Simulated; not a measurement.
# Simulated STM of W(110)-(2x1)-Pb surface alloy, part 2 of 4

Aim: Tersoff-Hamann images and vacuum spectra of W(110)-(2x1)-Pb surface alloy.

Plane-wave DFT, PBE-D3(BJ), built-in PAW (the session's first sound run).

So far, work function, upper face (eV): step 2 (relaxation) 3.69.

## 3. Band densities for the images

This step: plane-wave DFT, PBE-D3(BJ), built-in PAW; Tersoff-Hamann images.

In the Tersoff-Hamann model the current follows the density of the states between the Fermi level and the bias, at the tip's place. That density is a faint tail, so the mesh is dense, empty bands are added and converged tightly, and narrow windows give the spectrum.

Contents of input.yaml:

```yaml
crystal:
  lattice:
    - [5.4732805519, 0.0, 0.0]
    - [0.9122134253, 2.5801291957, 0.0]
    - [0.0, 0.0, 24.0033722856]
  atoms:
    - { symbol: W, position: [0.0, 0.0, 0.354116909] }
    - { symbol: W, position: [0.5, 0.0, 0.354116909] }
    - { symbol: W, position: [0.25, 0.5, 0.4472062217] }
    - { symbol: W, position: [0.75, 0.5, 0.4472062217] }
    - { symbol: W, position: [-0.0041432683, -0.0031834093, 0.5408359313] }
    - { symbol: W, position: [0.5041432683, 0.0031834093, 0.5408359313] }
    - { symbol: W, position: [0.25, 0.5, 0.6270142189] }
    - { symbol: Pb, position: [0.75, 0.5, 0.6619020477] }
kpoints:
  mp_grid: { grid: [12, 24, 1] }
hamiltonian:
  xc: pbe
  dispersion: d3bj
scf:
  occupations: { method: fermi_dirac, width: 0.05 }
  convergence: { dr2_threshold: 1.0e-09 }
  n_extra_bands: 18
efield:
  axis: 3
  dipole_correction: true
  ramp_position: 0.97
  ramp_width: 0.06
output:
  band_densities:
    - { e_range: [-0.2, 0] }
    - { e_range: [-0.7, 0] }
    - { e_range: [-1.5, 0] }
    - { e_range: [0, 0.2] }
    - { e_range: [0, 0.7] }
    - { e_range: [0, 1.5] }
    - { e_range: [-2.0, -1.8] }
    - { e_range: [-1.8, -1.6] }
    - { e_range: [-1.6, -1.4] }
    - { e_range: [-1.4, -1.2] }
    - { e_range: [-1.2, -1.0] }
    - { e_range: [-1.0, -0.8] }
    - { e_range: [-0.8, -0.6] }
    - { e_range: [-0.6, -0.4] }
    - { e_range: [-0.4, -0.2] }
    - { e_range: [0.2, 0.4] }
    - { e_range: [0.4, 0.6] }
    - { e_range: [0.6, 0.8] }
    - { e_range: [0.8, 1.0] }
    - { e_range: [1.0, 1.2] }
    - { e_range: [1.2, 1.4] }
    - { e_range: [1.4, 1.6] }
    - { e_range: [1.6, 1.8] }
    - { e_range: [1.8, 2.0] }
  band_residual_tolerance: 0.0001
  dos: { projected: true, e_range: [-5, 4] }
  write_potential: true
  write_density: true
  volumetric_format: npy
```

The run is started by

```bash
$ dft run input.yaml --threads 4 --pin off --max-ram 6144MiB --backend cpu --events-out ev --progress --plain --runs-dir out
```

Numbers of over 12 decimals in the logs are rounded to 6 here.

What it wrote:

```text
[...]
Crystal: 8 atoms, lattice volume = 338.970 Å³
Basis set: ecut = 420 eV, 6657 PW (Γ)
Bands: 74, of which v1, the nominal top of the filled ones, is band 56 counted from 1 (55 counted from 0)
Symmetry: 2 space group operations
[...]
k-points: 146 of 288
[...]
SCF iter   1: F=—  HF=-84598.411181 eV  |F-HF|=—  |Δ(HF+E_count)|=         —  Δρ=7.22e-3  dr2=1.72e0  ethr=1.77e-3  p=0.122 e·Å  D=6.54e-2 V/Å  ΔV_dip=-1.57 eV  dr2_dipole=5.55e-1  V_vac-E_F(+/−)=3.54/5.11 eV  ⟨swp⟩=8.6  Hψ=55223  notcnv=0  defer=203
[...]
SCF iter  11: F=-84598.338482 eV  HF=-84598.338482 eV  |F-HF|=2.91e-11  |Δ(HF+E_count)|=   1.19e-9  Δρ=1.57e-7  dr2=1.39e-10  ethr=1.00e-12  p=0.094 e·Å  D=5.01e-2 V/Å  ΔV_dip=-1.20 eV  dr2_dipole=5.74e-12  V_vac-E_F(+/−)=3.70/4.90 eV  ⟨swp⟩=16.3  Hψ=44708  notcnv=0
SCF 1 converged in 11 iterations: F = -84598.338482 eV  dr2 = 1.39e-10
[...]
SCF converged after 11 iterations
Free energy (F): -84598.338482 eV
[...]
Internal energy: -84598.291574 eV  (E = F + TS)
E sigma→0 (E₀):  -84598.315028 eV
Entropy (-TS):   -0.046908 eV (-5.864 meV/atom)
Fermi energy:    5.868220 eV
Dipole field:    D = 0.050115 V/Å  (p = 0.093878 e·Å, saw-weighted, corrected)
Work function:   Φ+ = 3.7014 eV   Φ− = 4.9044 eV
[...]
--- Band table (eV; the first three rows and the last of 146) ---
  k-point 0: bands = [... 52 lower, 4.7751, 5.1834, 5.7264, 5.9776, 6.3664, 7.3748, 7.4471, 7.5393, ... 14 higher]
  k-point 1: bands = [... 52 lower, 4.7532, 5.1131, 5.7142, 5.8921, 6.2614, 7.1319, 7.3709, 7.5581, ... 14 higher]
  k-point 2: bands = [... 52 lower, 4.7742, 4.9031, 5.6141, 5.7037, 6.0330, 6.6829, 7.1336, 7.4152, ... 14 higher]
  k-point 145: bands = [... 52 lower, 4.9764, 5.0852, 5.1271, 5.8791, 6.2148, 6.3470, 6.9256, 6.9526, ... 14 higher]
--- Band densities, each state counted as filled ---
  window                                       electrons  max residual (eV)  cut levels
  e_range: [-0.2, 0]                            1.208333             5.2e-6           0
  e_range: [-0.7, 0]                            4.000000             5.2e-6           0
  e_range: [-1.5, 0]                           10.055556             5.2e-6           0
  e_range: [0, 0.2]                             0.951389             4.6e-5           0
  e_range: [0, 0.7]                             3.680556             4.7e-5           0
  e_range: [0, 1.5]                             9.368056             4.7e-5           0
  e_range: [-2, -1.8]                           1.902778             3.4e-6           0
  e_range: [-1.8, -1.6]                         1.805556             2.9e-6           0
  e_range: [-1.6, -1.4]                         2.159722             3.3e-6           0
  e_range: [-1.4, -1.2]                         1.694444             3.3e-6           0
  e_range: [-1.2, -1]                           1.381944             3.4e-6           0
  e_range: [-1, -0.8]                           1.138889             3.3e-6           0
  e_range: [-0.8, -0.6]                         1.201389             3.5e-6           0
  e_range: [-0.6, -0.4]                         1.097222             3.4e-6           0
  e_range: [-0.4, -0.2]                         1.104167             3.5e-6           0
  e_range: [0.2, 0.4]                           0.986111             4.7e-5           0
  e_range: [0.4, 0.6]                           1.180556             4.6e-5           0
  e_range: [0.6, 0.8]                           1.180556             3.5e-5           0
  e_range: [0.8, 1]                             1.479167             3.4e-5           0
  e_range: [1, 1.2]                             1.347222             3.4e-5           0
  e_range: [1.2, 1.4]                           1.326389             3.5e-5           0
  e_range: [1.4, 1.6]                           1.722222             3.3e-5           0
  e_range: [1.6, 1.8]                           1.736111             3.3e-5           0
  e_range: [1.8, 2]                             1.951389             3.5e-5           0
```

Wall time 89 s (4 threads of AMD EPYC 9R14 (Zen 4), shared host); peak memory 3.6 GiB; 5.8 min of CPU time.

In the SCF lines HF is the Harris–Foulkes energy and dr2 the Hartree energy of the density residual, in eV; the loop may stop once dr2 is under the threshold and the program's other checks hold. Hψ counts applications of the Hamiltonian.

This step gave:

```
energy at zero smearing        : -84598.3150 eV
work function, upper face      : 3.701 eV
work function, lower face      : 4.904 eV
dipole along the normal        : 0.09388 e·Å
decay constant at -0.2 V       : 1.061 Å⁻¹
decay constant at -0.7 V       : 1.099 Å⁻¹
decay constant at -1.5 V       : 1.131 Å⁻¹
decay constant at +0.2 V       : 1.029 Å⁻¹
decay constant at +0.7 V       : 1.028 Å⁻¹
decay constant at +1.5 V       : 0.9207 Å⁻¹
step between the vacuum levels : -1.203 eV
```

Tip height over the top atom over a1 and a2. Constant current at the density 6.357e-05 e/Å^3, sample bias +1.5 V.

Ten even steps from '0' (4.35 Å) to '9' (4.62 Å):
```
53200000235678999876
53200000235678999876
53210001235678999876
53210001235678999876
53210001235678999876
53210001235689999976
53210001235689999986
53210001235689999986
53210001235689999986
53210001235689999986
53210001235689999986
53210001235689999986
53210001235689999986
53210001235679999986
53210001235678999876
53210001235678999876
53210001235678999876
53200000235678999876
53200000235678999876
53200000235678999876
```
Columns: a1 from 0 to 0.95; rows upwards: a2 from 0 to 0.95.

Tip height over the top atom over a1 and a2. Constant current at the density 2.771e-06 e/Å^3, sample bias -0.2 V.

Ten even steps from '0' (4.456 Å) to '9' (4.543 Å):
```
56788988754321111223
56789988754321111224
56789988754321111224
56789998754211001124
56889998754211001124
56899998754210000124
56899998754210000123
56899998764210000123
56899998764310000123
46799999764310000013
46789999865321000013
46789999865321000012
45789999865321000012
45789999865421000012
45789998865421100112
45789998765421100112
45788998765422111123
45788998765422111123
45788988765322111123
46788988764321111123
```
Columns: a1 from 0 to 0.95; rows upwards: a2 from 0 to 0.95.

Tip height over the top atom over a1 and a2. Constant current at the density 7.084e-06 e/Å^3, sample bias -0.7 V.

Values in Å, 12 rows by 16 columns, each cell a mean:
```
4.51 4.54 4.56 4.58 4.58 4.57 4.56 4.53 4.49 4.46 4.43 4.41 4.40 4.41 4.43 4.47
4.51 4.54 4.56 4.58 4.58 4.57 4.56 4.53 4.49 4.46 4.43 4.41 4.40 4.41 4.44 4.47
4.51 4.54 4.56 4.58 4.58 4.57 4.56 4.53 4.49 4.46 4.43 4.41 4.40 4.41 4.44 4.47
4.51 4.54 4.56 4.58 4.58 4.58 4.56 4.53 4.49 4.46 4.43 4.41 4.40 4.41 4.44 4.47
4.51 4.54 4.56 4.58 4.58 4.58 4.56 4.53 4.49 4.46 4.43 4.41 4.40 4.41 4.43 4.47
4.51 4.54 4.56 4.58 4.58 4.58 4.56 4.53 4.49 4.46 4.43 4.41 4.40 4.41 4.43 4.47
4.51 4.54 4.56 4.58 4.58 4.58 4.56 4.53 4.50 4.46 4.43 4.41 4.40 4.41 4.43 4.46
4.50 4.54 4.56 4.58 4.58 4.58 4.56 4.53 4.50 4.46 4.43 4.41 4.40 4.41 4.43 4.46
4.50 4.54 4.56 4.58 4.58 4.58 4.56 4.53 4.50 4.46 4.43 4.41 4.40 4.41 4.43 4.46
4.50 4.53 4.56 4.58 4.58 4.58 4.56 4.53 4.50 4.46 4.43 4.41 4.40 4.41 4.43 4.46
4.50 4.54 4.56 4.58 4.58 4.57 4.56 4.53 4.49 4.46 4.43 4.41 4.40 4.41 4.43 4.46
4.50 4.54 4.56 4.58 4.58 4.57 4.56 4.53 4.49 4.46 4.43 4.41 4.40 4.41 4.43 4.47
```
Columns: a1 from 0 to 0.95; rows upwards: a2 from 0 to 0.95.

Tip height over the top atom over a1 and a2. Constant current at the density 9.639e-06 e/Å^3, sample bias -1.5 V.

Values in Å, 12 rows by 16 columns, each cell a mean:
```
4.50 4.52 4.53 4.55 4.55 4.54 4.53 4.52 4.49 4.47 4.46 4.45 4.44 4.45 4.46 4.48
4.50 4.52 4.53 4.54 4.55 4.54 4.53 4.52 4.49 4.48 4.46 4.45 4.45 4.45 4.46 4.48
4.50 4.52 4.53 4.54 4.55 4.55 4.53 4.52 4.50 4.48 4.46 4.45 4.45 4.45 4.46 4.48
4.50 4.52 4.53 4.55 4.55 4.55 4.53 4.52 4.50 4.48 4.47 4.46 4.45 4.46 4.47 4.48
4.50 4.52 4.54 4.55 4.55 4.54 4.53 4.52 4.50 4.48 4.47 4.46 4.45 4.46 4.47 4.48
4.50 4.52 4.54 4.55 4.55 4.54 4.53 4.52 4.50 4.48 4.47 4.46 4.46 4.46 4.47 4.48
4.50 4.52 4.54 4.55 4.55 4.54 4.53 4.52 4.50 4.48 4.47 4.46 4.46 4.46 4.47 4.48
4.50 4.52 4.54 4.55 4.55 4.54 4.53 4.52 4.50 4.48 4.46 4.46 4.45 4.46 4.47 4.48
4.50 4.52 4.54 4.55 4.55 4.54 4.53 4.52 4.49 4.48 4.46 4.45 4.45 4.46 4.47 4.48
4.50 4.52 4.54 4.55 4.55 4.54 4.53 4.51 4.49 4.47 4.46 4.45 4.45 4.45 4.46 4.48
4.50 4.52 4.54 4.55 4.55 4.54 4.53 4.51 4.49 4.47 4.46 4.45 4.45 4.45 4.46 4.48
4.50 4.52 4.53 4.55 4.55 4.54 4.53 4.52 4.49 4.47 4.46 4.45 4.44 4.45 4.46 4.48
```
Columns: a1 from 0 to 0.95; rows upwards: a2 from 0 to 0.95.

Density over a1 and a2. Constant height 4.5 Å over the top atom, sample bias +1.5 V.

Ten even steps from '0' (4.87 × 1e-5 e/Å³) to '9' (8.05 × 1e-5 e/Å³):
```
42100000124578999875
42100000124578999875
42100000124578999875
42100000124578999875
42100000124578999875
43100000134678999875
43110001134678999876
43110001134678999876
43110001134678999876
43110001134678999876
43110001134678999876
43110001134678999876
43110001134678999876
43100000134578999876
42100000124578999875
42100000124578999875
42100000124578999875
42100000124578999875
42100000124578999875
42100000124578999875
```
Columns: a1 from 0 to 0.95; rows upwards: a2 from 0 to 0.95.

The local density of states 4 A over the top atom by energy, zero at the Fermi level; values in e/(Å³ eV):

| energy (eV) | mean over the cell | over Pb (atom 8) | over W (atom 7) |
| --- | --- | --- | --- |
| -1.90 | 9.4e-6 | 1.4e-5 | 5.9e-6 |
| -1.70 | 1.2e-5 | 1.8e-5 | 7.5e-6 |
| -1.50 | 1.0e-5 | 1.5e-5 | 6.7e-6 |
| -1.30 | 6.4e-6 | 9.9e-6 | 4.0e-6 |
| -1.10 | 9.8e-6 | 1.4e-5 | 6.6e-6 |
| -0.90 | 1.3e-5 | 1.5e-5 | 1.2e-5 |
| -0.70 | 1.3e-5 | 1.1e-5 | 1.5e-5 |
| -0.50 | 2.7e-5 | 1.9e-5 | 3.5e-5 |
| -0.30 | 3.5e-5 | 2.6e-5 | 4.3e-5 |
| -0.10 | 4.0e-5 | 3.7e-5 | 4.4e-5 |
| 0.10 | 3.3e-5 | 3.8e-5 | 3.0e-5 |
| 0.30 | 2.9e-5 | 4.0e-5 | 2.3e-5 |
| 0.50 | 4.6e-5 | 7.1e-5 | 2.9e-5 |
| 0.70 | 7.4e-5 | 1.2e-4 | 4.4e-5 |
| 0.90 | 1.2e-4 | 1.4e-4 | 1.1e-4 |
| 1.10 | 1.3e-4 | 1.8e-4 | 9.9e-5 |
| 1.30 | 1.9e-4 | 2.3e-4 | 1.5e-4 |
| 1.50 | 3.7e-4 | 5.0e-4 | 2.6e-4 |
| 1.70 | 2.8e-4 | 3.6e-4 | 2.2e-4 |
| 1.90 | 5.0e-4 | 7.8e-4 | 2.8e-4 |

States from -0.7 to 0 eV. Table of planar mean of the window's density by height over the top atom:

| height over the top atom (Å) | planar mean of the window's density (e/Å³) |
| --- | --- |
| 1.50 | 0.00410 |
| 1.75 | 0.00254 |
| 2.00 | 0.00154 |
| 2.25 | 9.2e-4 |
| 2.50 | 5.4e-4 |
| 2.75 | 3.2e-4 |
| 3.00 | 1.9e-4 |
| 3.25 | 1.1e-4 |
| 3.50 | 6.4e-5 |
| 3.75 | 3.7e-5 |
| 4.00 | 2.1e-5 |
| 4.25 | 1.2e-5 |
| 4.50 | 7.1e-6 |
| 4.75 | 4.1e-6 |
| 5.00 | 2.3e-6 |
| 5.25 | 1.3e-6 |
| 5.50 | 7.6e-7 |
| 5.75 | 4.4e-7 |
| 6.00 | 2.5e-7 |
| 6.25 | 1.4e-7 |
| 6.50 | 8.4e-8 |
| 6.75 | 4.9e-8 |

Projected DOS per atom over height of the atomic layer and energy from the Fermi level. Layers: W2 W2 W2 W Pb from below.

Values in states/eV, 22 rows by 5 columns, each cell a mean:
```
1.29 1.41 1.42 1.16 0.66
1.48 1.38 1.24 1.24 0.66
1.39 1.31 1.32 1.40 0.53
1.05 1.26 1.18 1.53 0.47
0.99 0.95 1.02 1.17 0.40
1.01 0.71 0.83 1.07 0.38
1.05 0.64 0.69 0.93 0.38
0.94 0.50 0.47 0.74 0.24
0.97 0.52 0.57 0.84 0.30
0.95 0.42 0.47 0.91 0.41
1.00 0.45 0.52 1.22 0.35
1.34 0.64 0.71 1.21 0.37
1.80 0.88 1.12 1.50 0.38
1.37 0.90 1.32 1.60 0.43
1.33 1.05 1.29 1.22 0.44
1.14 1.19 1.14 1.06 0.76
1.40 1.86 1.61 1.31 0.73
0.76 1.07 1.22 0.97 0.58
0.43 0.63 0.83 0.96 0.71
0.66 0.73 0.70 0.67 0.37
1.02 1.25 0.93 0.61 0.27
0.51 1.06 0.78 0.41 0.20
```
Columns: height of the atomic layer (Å) from 8.5 to 15.9 (not evenly spaced); rows upwards: energy from the Fermi level (eV) from -4.97 to 3.08.

Band density in the ca plane at fractional y = 0.500, with atoms of W and Pb within 0.2 Å of it.

Values in units of 1e-2 Å⁻³, 8 rows by 16 columns, each cell a mean:
```
1.0 0.7 0.6 1.2 0.5 0.4 0.3 0.5 0.4 0.3 0.1 0.0 0.0 0.0 0.0 0.0
0.8 0.7 0.9 1.7 0.8 0.4 0.4 0.2 0.5 0.3 0.1 0.0 0.0 0.0 0.0 0.0
0.8 0.7 0.9 1.7 0.8 0.4 0.3 0.2 0.4 0.3 0.1 0.0 0.0 0.0 0.0 0.0
1.0 0.7 0.5 0.9 0.4 0.5 0.3 0.7 0.5 0.2 0.1 0.0 0.0 0.0 0.0 0.0
0.9 0.6 0.6 1.0 0.4 0.4 0.3 2.6 1.1 0.3 0.1 0.0 0.0 0.0 0.0 0.0
0.6 0.7 1.1 1.7 1.0 0.3 0.9 3.1 2.1 0.5 0.1 0.0 0.0 0.0 0.0 0.0
0.7 0.7 0.9 1.6 0.8 0.3 0.6 3.1 1.8 0.5 0.1 0.0 0.0 0.0 0.0 0.0
1.0 0.6 0.5 0.8 0.3 0.4 0.3 1.8 0.9 0.2 0.1 0.0 0.0 0.0 0.0 0.0
```
Columns run along c (16.0 Å, from fractional 0.31 to 0.98 of the cell), rows up along a (5.5 Å). Atoms in or near the plane, at fractional coordinates: W at (0.45, 0.25), W at (0.45, 0.75), W at (0.63, 0.25), Pb at (0.66, 0.75).

Band density in the ca plane at fractional y = 0.500, with atoms of W and Pb within 0.2 Å of it.

Values in units of 1e-2 Å⁻³, 8 rows by 16 columns, each cell a mean:
```
4.3 2.9 1.9 3.2 1.5 1.4 1.2 1.3 1.6 1.0 0.2 0.0 0.0 0.0 0.0 0.0
3.0 2.4 3.2 4.9 2.6 1.2 1.1 0.6 1.8 0.9 0.3 0.0 0.0 0.0 0.0 0.0
3.3 2.6 3.0 5.0 2.4 1.3 1.1 0.7 1.6 0.9 0.3 0.0 0.0 0.0 0.0 0.0
4.6 2.9 1.5 2.4 1.3 1.5 1.2 1.7 2.1 1.1 0.2 0.0 0.0 0.0 0.0 0.0
4.2 3.0 1.7 3.1 1.3 1.2 1.4 6.4 4.0 1.1 0.2 0.0 0.0 0.0 0.0 0.0
2.9 2.5 2.9 4.7 2.5 0.8 2.8 9.7 6.6 1.5 0.2 0.0 0.0 0.0 0.0 0.0
3.2 2.7 2.5 4.5 2.1 0.9 2.2 9.4 5.9 1.4 0.2 0.0 0.0 0.0 0.0 0.0
4.5 3.0 1.5 2.4 1.1 1.3 1.3 4.5 3.3 1.1 0.2 0.0 0.0 0.0 0.0 0.0
```
Columns run along c (16.0 Å, from fractional 0.31 to 0.98 of the cell), rows up along a (5.5 Å). Atoms in or near the plane, at fractional coordinates: W at (0.45, 0.25), W at (0.45, 0.75), W at (0.63, 0.25), Pb at (0.66, 0.75).

Band density in the ca plane at fractional y = 0.500, with atoms of W and Pb within 0.2 Å of it.

Ten steps, logarithmic in the rise over the least value, from '0' (0.00 Å⁻³) to '9' (0.25 Å⁻³), each cell a mean:
```
78887655677655677655566665432100000000000000
78876666888766666654444555432100000000000000
77776678888876566554434664542100000000000000
77766678878876566544325664442100000000000000
77776678888866566554434654542100000000000000
78876666888765666654454555432100000000000000
78887655677655677665566665432100000000000000
78887555676655666666677665432100000000000000
78876656787666666678888765431100000000000000
77776667888766555689999875431100000000000000
67766678888876545789999975432100000000000000
67766678888876545789999975432100000000000000
77776667888766555689999875431100000000000000
78876656787666666678888765431100000000000000
78887555676655666666677665432100000000000000
```
Columns run along c (16.0 Å, from fractional 0.31 to 0.98 of the cell), rows up along a (5.5 Å). Atoms in or near the plane, at fractional coordinates: W at (0.45, 0.25), W at (0.45, 0.75), W at (0.63, 0.25), Pb at (0.66, 0.75).

By hand: a state at energy E under a flat barrier decays with κ = 0.512 √(barrier in eV) Å⁻¹. For the window at +0.2 V the mean barrier is 3.70 − (+0.10) = 3.60 eV, so κ = 0.97 Å⁻¹ for states at the zone centre; the fit gives 1.03 Å⁻¹. It is larger, as for states with momentum along the surface, which decay faster.

Over the biases and setpoints the corrugation runs from 0.062 to 0.44 Å.

(Part 2 of 4 ends here.)

[Logs are printed without paths, hosts, clocks, repeated set-up lines and the standing remarks that a program may print on its own settings, such as how far it seeks lower states.]

[Hosts, paths, dates, database ids (printed as entryN), source tags and the programs' standing remarks are cut or masked in the printed files.]
